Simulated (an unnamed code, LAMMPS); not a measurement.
## Finding the fault: liquid Al2O3 at 2363 K (130 atoms)

Program: the unnamed code. The cell: 52 Al and 78 O.

input.yaml reads:

```yaml
crystal:
  lattice:
    - [11.4492, 0.0, 0.0]
    - [0.0, 11.4492, 0.0]
    - [0.0, 0.0, 11.4492]
  atoms:
    - { symbol: Al, position: [0.6795, 0.82715, 0.99308] }
    - { symbol: Al, position: [0.16152, 0.25099, 0.56662] }
    - { symbol: Al, position: [0.96478, 0.15438, 0.78968] }
    - { symbol: Al, position: [0.66041, 0.74807, 0.43264] }
    - { symbol: Al, position: [0.03246, 0.82185, 0.78269] }
    - { symbol: Al, position: [0.43681, 0.61111, 0.11984] }
    - { symbol: Al, position: [0.70287, 0.9554, 0.25538] }
    - { symbol: Al, position: [0.8119, 0.28074, 0.52835] }
    - { symbol: Al, position: [0.25517, 0.3891, 0.08923] }
    - { symbol: Al, position: [0.66289, 0.60918, 0.20992] }
    - { symbol: Al, position: [0.23003, 0.42395, 0.38703] }
    - { symbol: Al, position: [0.90997, 0.48235, 0.06155] }
    - { symbol: Al, position: [0.54337, 0.94371, 0.78926] }
    - { symbol: Al, position: [0.4358, 0.29199, 0.46949] }
    - { symbol: Al, position: [0.19475, 0.17998, 0.25716] }
    - { symbol: Al, position: [0.01583, 0.49351, 0.49588] }
    - { symbol: Al, position: [0.71696, 0.14497, 0.71134] }
    - { symbol: Al, position: [0.7543, 0.98667, 0.53438] }
    [... 106 atom lines left out ...]
    - { symbol: O, position: [0.4606, 0.89032, 0.89894] }
    - { symbol: O, position: [0.35222, 0.71322, 0.24356] }
    - { symbol: O, position: [0.24978, 0.38894, 0.91659] }
    - { symbol: O, position: [0.00258, 0.42189, 0.76295] }
    - { symbol: O, position: [0.63002, 0.33366, 0.44175] }
    - { symbol: O, position: [0.71183, 0.32483, 0.68038] }
kpoints:
  mp_grid: { grid: [1, 1, 1] }
hamiltonian:
  xc: pbe
scf:
  occupations: { method: tetrahedron }
  eigensolver: { kind: { support_functions: { accuracy: low } } }
  max_iter: 50
output:
  forces: true
```

Command:

```bash
> dft run input.yaml --threads 4 --pin off --max-ram 8192MiB --backend cpu --events-out ev --progress --plain --runs-dir out
```

Log:

```text
Error: scf.eigensolver.kind.support_functions with scf.occupations.method: tetrahedron|tetrahedron_uncorrected — tetrahedra are not implemented on support functions; set another scf.occupations.method, or use scf.eigensolver.kind: auto
```

Elapsed: 0.02 s, on 4 threads of Arm Neoverse V2, shared host; peak memory 0.032 GiB.

Q: Name the fault and the fix.

Tetrahedra on support functions: support_functions.accuracy = "low", scf.occupations.method = "tetrahedron" and scf.occupations.width removed.

The fix is to go back to the occupations of the reference.

The program refused it before any cycle.

[Logs are printed without paths, hosts, clocks, repeated set-up lines and the standing remarks that a program may print on its own settings, such as how far it seeks lower states.]

[Hosts, paths, dates, database ids (printed as entryN), source tags and the programs' standing remarks are cut or masked in the printed files.]
